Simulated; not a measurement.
# What other settings do to the phonons of SiS2 (model cell, started as fluorite)

Which inputs matter for the phonons of SiS2 (model cell, started as fluorite), and which break the run?

Calculated with an electronic-structure code; DFT PBEsol, scalar-relativistic, plane waves, PAW.

Report form: the programs' logs are mostly left out.

The structure was built from a prototype and need not be the compound's stable phase.

## 1. The structure

It takes space group Fm-3m (No. 225, cubic). The conventional cell has a = 5.840 Å, b = 5.840 Å, c = 5.840 Å, α = 90.00°, β = 90.00°, γ = 90.00°. Nearest to Si lie 8 S at 2.53 Å. Nearest to S lie 4 Si at 2.53 Å. Farther neighbours and most contacts between anions are not listed.

## 2. Zone-centre response

The cell comes from relaxations at this level that are not shown. The zone centre comes first: it holds the modes that light can see, as far as symmetry allows. No field response is asked, since the mesh shows no gap.

Contents of input.yaml:

```yaml
crystal:
  lattice:
    - [0.0, 2.9201004363, 2.9201004363]
    - [2.9201004363, 0.0, 2.9201004363]
    - [2.9201004363, 2.9201004363, 0.0]
  atoms:
    - { symbol: Si, position: [0.0, 0.0, 0.0] }
    - { symbol: S, position: [0.25, 0.25, 0.25] }
    - { symbol: S, position: [0.75, 0.75, 0.75] }
kpoints:
  mp_grid: { grid: [12, 12, 12] }
hamiltonian:
  xc: pbesol
scf:
  occupations: { method: methfessel_paxton, width: 0.15 }
output:
  eigenvalues: true
phonons:
  method: dfpt
```

Launch:

```sh
$ dft run input.yaml --threads 4 --pin off --max-ram 7168MiB --backend cpu --events-out ev --progress --plain --runs-dir out
```

Wall time 2.9 s (4 threads of AMD EPYC 9R45, shared host); peak memory 0.68 GiB; 10 s of CPU time.

Numbers from this step:

```
volume per atom                                         : 16.60 Å³
gap on the k-mesh                                       : 0 eV
sum-rule residual before enforcement                    : 2.73e-5 eV/Å²
point group                                             : m-3m
highest optical mode at the zone centre (no LO-TO term) : 216.5 cm⁻¹
lowest optical zone-centre mode                         : 100.5 cm⁻¹
```

Patterns of degenerate modes are one choice out of their space. The modes at Γ (shares of kinetic energy by element, %):

```
mode  frequency (cm⁻¹)  symmetry  Si %  S %
   1               0.0  acoustic    30   70
   2               0.0  acoustic    30   70
   3               0.0  acoustic    30   70
   4             100.5       T1u    70   30
   5             100.5       T1u    70   30
   6             100.5       T1u    70   30
   7             216.5       T2g     0  100
   8             216.5       T2g     0  100
   9             216.5       T2g     0  100
```

Displacements in mode 6 (100.5 cm⁻¹), the largest set to 1:
```
Si1  0.00  0.00  1.00
S2   0.00  0.00 -0.44
S3   0.00  0.00 -0.44
```

Displacements in mode 8 (216.5 cm⁻¹), the largest set to 1:
```
Si1  0.00  0.00  0.00
S2  -0.10  1.00 -0.63
S3   0.10 -1.00  0.63
```

Before it was imposed, the acoustic sum rule was missed by 2.7e-5 eV/Å². Small misses are needed for a sound result but don't prove that mesh and cutoff are converged. The lowest optical mode is real, 101 cm⁻¹.

## 3. Phonons on a q mesh

Stability and thermal properties need the whole zone. Linear response on a 4×4×4 q mesh gives force constants as far as a supercell of that size would.

Changes to input.yaml since step 2:

```diff
@@ -19 +19,8 @@
   method: dfpt
+  qmesh: [4, 4, 4]
+  temperatures: { t_max: 1000, t_step: 50 }
+  qpath:
+    path:
+      - [[0.0, 0.0, 0.0], [0.5, 0.0, 0.5], [0.625, 0.25, 0.625]]
+      - [[0.375, 0.375, 0.75], [0.0, 0.0, 0.0], [0.5, 0.5, 0.5], [0.5, 0.25, 0.75], [0.5, 0.0, 0.5]]
+    npoints: 10
```

The job ended after 76 s (4 threads; peak memory 2.4 GiB; 4.8 min of CPU time).

This step gave:

- sum-rule residual before enforcement: 2.74e-5 eV/Å²
- lowest frequency on the path: -370.1 cm⁻¹
- highest frequency on the path or at a solved wavevector: 223.2 cm⁻¹
- lowest mode on the q mesh (acoustic modes at Γ apart): -370.1 cm⁻¹

Frequencies (cm⁻¹) solved at each irreducible wavevector; negative means imaginary. Frequencies by wavevector, by row:

| q in reciprocal lattice units | star | mode 1 | mode 2 | mode 3 | mode 4 | mode 5 | mode 6 | mode 7 | mode 8 | mode 9 |
| --- | --- | --- | --- | --- | --- | --- | --- | --- | --- | --- |
| 0 0 0 | 1 | 0 | 0 | 0 | 100.5 | 100.5 | 100.5 | 216.5 | 216.5 | 216.5 |
| 0 0 0.25 | 8 | -129.8 | -40.3 | -40.3 | -29.4 | 44.9 | 44.9 | 129.8 | 163.1 | 163.1 |
| 0 0 -0.5 | 4 | -149.8 | -12.3 | -12.3 | 89.2 | 98.5 | 98.5 | 162.2 | 162.2 | 164.1 |
| 0 0.25 0.25 | 6 | -96.3 | -96.3 | -95.6 | 11.1 | 11.1 | 76.8 | 111.4 | 209.4 | 209.4 |
| 0 0.25 -0.5 | 24 | -261.6 | -168.2 | -123.8 | -44.9 | 63.1 | 119.6 | 167.8 | 193.2 | 209.9 |
| 0 0.25 -0.25 | 12 | -152.2 | -99.7 | -21.6 | 25 | 97.9 | 117.2 | 121 | 146.1 | 211.4 |
| 0 -0.5 -0.5 | 3 | -370.1 | -141.2 | -141.2 | -85.2 | -85.2 | 110.3 | 200.2 | 200.2 | 223.2 |
| 0.25 -0.5 -0.25 | 6 | -268.1 | -177 | -81.1 | 81.3 | 81.3 | 100.1 | 100.1 | 189.8 | 191.6 |

Symmetry leaves 8 wavevectors to solve. The lowest mode among them, the acoustic zeros apart, lies at q = (0, -0.5, -0.5) and is imaginary, 370.1i cm⁻¹, so the energy falls along it.

## 4. Test: a larger cell

The change under test: a larger cell. A larger cell should soften most modes. Against the base run the input also has a 2×2×2 q mesh and a cap on SCF iterations.

Changes to input.yaml since step 3:

```diff
@@ -2,5 +2,5 @@
   lattice:
-    - [0.0, 2.9201004363, 2.9201004363]
-    - [2.9201004363, 0.0, 2.9201004363]
-    - [2.9201004363, 2.9201004363, 0.0]
+    - [0.0, 3.0953064625, 3.0953064625]
+    - [3.0953064625, 0.0, 3.0953064625]
+    - [3.0953064625, 3.0953064625, 0.0]
   atoms:
@@ -15,2 +15,3 @@
   occupations: { method: methfessel_paxton, width: 0.15 }
+  max_iter: 90
 output:
@@ -19,3 +20,3 @@
   method: dfpt
-  qmesh: [4, 4, 4]
+  qmesh: [2, 2, 2]
   temperatures: { t_max: 1000, t_step: 50 }
```

It took 16 s on 4 threads; peak memory 1.1 GiB.

The run finished. A setting was moved off its sound value on purpose, so it serves as a test and not as the result.

The fault put into the input: a cell 6 % too long on each side.

## 5. Test: a typed displacement of 0.01 Å

The change under test: a typed displacement of 0.01 Å. A short step drowns in force noise and a long one picks up anharmonic terms. Against the base run the input also has finite displacements, to which this key belongs, in place of linear response, in a 2×2×2 supercell.

Changes to input.yaml since step 4:

```diff
@@ -2,5 +2,5 @@
   lattice:
-    - [0.0, 3.0953064625, 3.0953064625]
-    - [3.0953064625, 0.0, 3.0953064625]
-    - [3.0953064625, 3.0953064625, 0.0]
+    - [0.0, 2.9201004363, 2.9201004363]
+    - [2.9201004363, 0.0, 2.9201004363]
+    - [2.9201004363, 2.9201004363, 0.0]
   atoms:
@@ -15,3 +15,2 @@
   occupations: { method: methfessel_paxton, width: 0.15 }
-  max_iter: 90
 output:
@@ -19,4 +18,4 @@
 phonons:
-  method: dfpt
-  qmesh: [2, 2, 2]
+  method: fd
+  supercell: [2, 2, 2]
   temperatures: { t_max: 1000, t_step: 50 }
@@ -27 +26,2 @@
     npoints: 10
+  amplitude: 0.01
```

The job ended after 18 s (4 threads; peak memory 1.9 GiB).

This step gave:

```
atoms in the supercell                                  : 24
sum-rule residual before enforcement                    : 2.37e-4 eV/Å²
lowest frequency on the path                            : -370.0 cm⁻¹
highest frequency on the path or at a solved wavevector : 237.2 cm⁻¹
```

Patterns of degenerate modes are one choice out of their space. Modes at Γ, with each element's share of the kinetic energy:

```csv
mode,frequency (cm⁻¹),symmetry,Si %,S %
1,0.0,acoustic,30,70
2,0.0,acoustic,30,70
3,0.0,acoustic,30,70
4,100.5,T1u,70,30
5,100.5,T1u,70,30
6,100.5,T1u,70,30
7,216.5,T2g,0,100
8,216.5,T2g,0,100
9,216.5,T2g,0,100
```

With finite displacements and a typed displacement of 0.01 Å in place of linear response, the modes at Γ move by less than 0.1 cm⁻¹.

## 6. Test: SCF threshold 1e-07 eV

The change under test: SCF threshold 1e-07 eV. Left out, the threshold of a response run is 1e-10 eV or tighter, since second derivatives need a tighter ground state than energies do; the typed value is looser. Against the base run the input also has a 2×2×2 q mesh.

Changes to input.yaml since step 5:

```diff
@@ -15,2 +15,3 @@
   occupations: { method: methfessel_paxton, width: 0.15 }
+  convergence: { dr2_threshold: 1.0e-07 }
 output:
@@ -18,4 +19,4 @@
 phonons:
-  method: fd
-  supercell: [2, 2, 2]
+  method: dfpt
+  qmesh: [2, 2, 2]
   temperatures: { t_max: 1000, t_step: 50 }
@@ -26,2 +27 @@
     npoints: 10
-  amplitude: 0.01
```

It took 15 s on 4 threads; peak memory 1 GiB.

Numbers from this step:

| Quantity | Value |
| --- | --- |
| sum-rule residual before enforcement | 0.003662 eV/Å² |
| lowest frequency on the path | -370.1 cm⁻¹ |
| highest frequency on the path or at a solved wavevector | 237.3 cm⁻¹ |

Frequencies (cm⁻¹) solved at each irreducible wavevector; negative means imaginary. Frequencies by wavevector, by row:

```csv
q in reciprocal lattice units,star,mode 1,mode 2,mode 3,mode 4,mode 5,mode 6,mode 7,mode 8,mode 9
0 0 0,1,0,0,0,100.5,100.5,100.5,216.5,216.5,216.5
0 0 -0.5,4,-149.8,-12.4,-12.4,89.2,98.5,98.5,162.2,162.2,164.1
0 -0.5 -0.5,3,-370.1,-141.2,-141.2,-85.2,-85.2,110.3,200.2,200.2,223.2
```

Patterns of degenerate modes are one choice out of their space. Modes at Γ, with each element's share of the kinetic energy:

```csv
mode,frequency (cm⁻¹),symmetry,Si %,S %
1,0.0,acoustic,30,70
2,0.0,acoustic,30,70
3,0.0,acoustic,30,70
4,100.5,T1u,70,30
5,100.5,T1u,70,30
6,100.5,T1u,70,30
7,216.5,T2g,0,100
8,216.5,T2g,0,100
9,216.5,T2g,0,100
```

With SCF threshold 1e-07 eV the modes at Γ move by less than 0.1 cm⁻¹.

## 7. What came out

```yaml
highest_optical_mode_at_the_zone_centre_no_lo_to_term_base: 216 cm⁻¹
lowest_optical_zone_centre_mode_base: 101 cm⁻¹
highest_optical_mode_at_the_zone_centre_no_lo_to_term_a_typed_displacement_of_0p01_a: 216 cm⁻¹
lowest_optical_zone_centre_mode_a_typed_displacement_of_0p01_a: 101 cm⁻¹
highest_optical_mode_at_the_zone_centre_no_lo_to_term_scf_threshold_1e_07_ev: 216 cm⁻¹
lowest_optical_zone_centre_mode_scf_threshold_1e_07_ev: 101 cm⁻¹
```

**Reading.** Of the tests that ran, the largest move (246.2 cm⁻¹) comes with a larger cell. With a larger cell the modes at Γ move by up to 246.2 cm⁻¹, and the result is not to be trusted. With finite displacements and a typed displacement of 0.01 Å in place of linear response, the modes at Γ move by less than 0.1 cm⁻¹. With SCF threshold 1e-07 eV the modes at Γ move by less than 0.1 cm⁻¹. The base run itself has imaginary modes: it ran to its end, but the structure is not a minimum. With no gap, or one that is small against the smearing, the frequencies hang on the k mesh and the smearing, most of all near Kohn anomalies. A semilocal functional can close a gap that the real compound would have, so the metallic treatment may be an artefact of the level. The starting cell was built on a prototype and not taken from a measurement, so the phase need not exist. These are harmonic frequencies at zero temperature: anharmonic shifts, linewidths and thermal expansion are left out.

[Logs are printed without paths, hosts, clocks, repeated set-up lines and the standing remarks that a program may print on its own settings, such as how far it seeks lower states.]

[Hosts, paths, dates, database ids (printed as entryN), source tags and the programs' standing remarks are cut or masked in the printed files.]
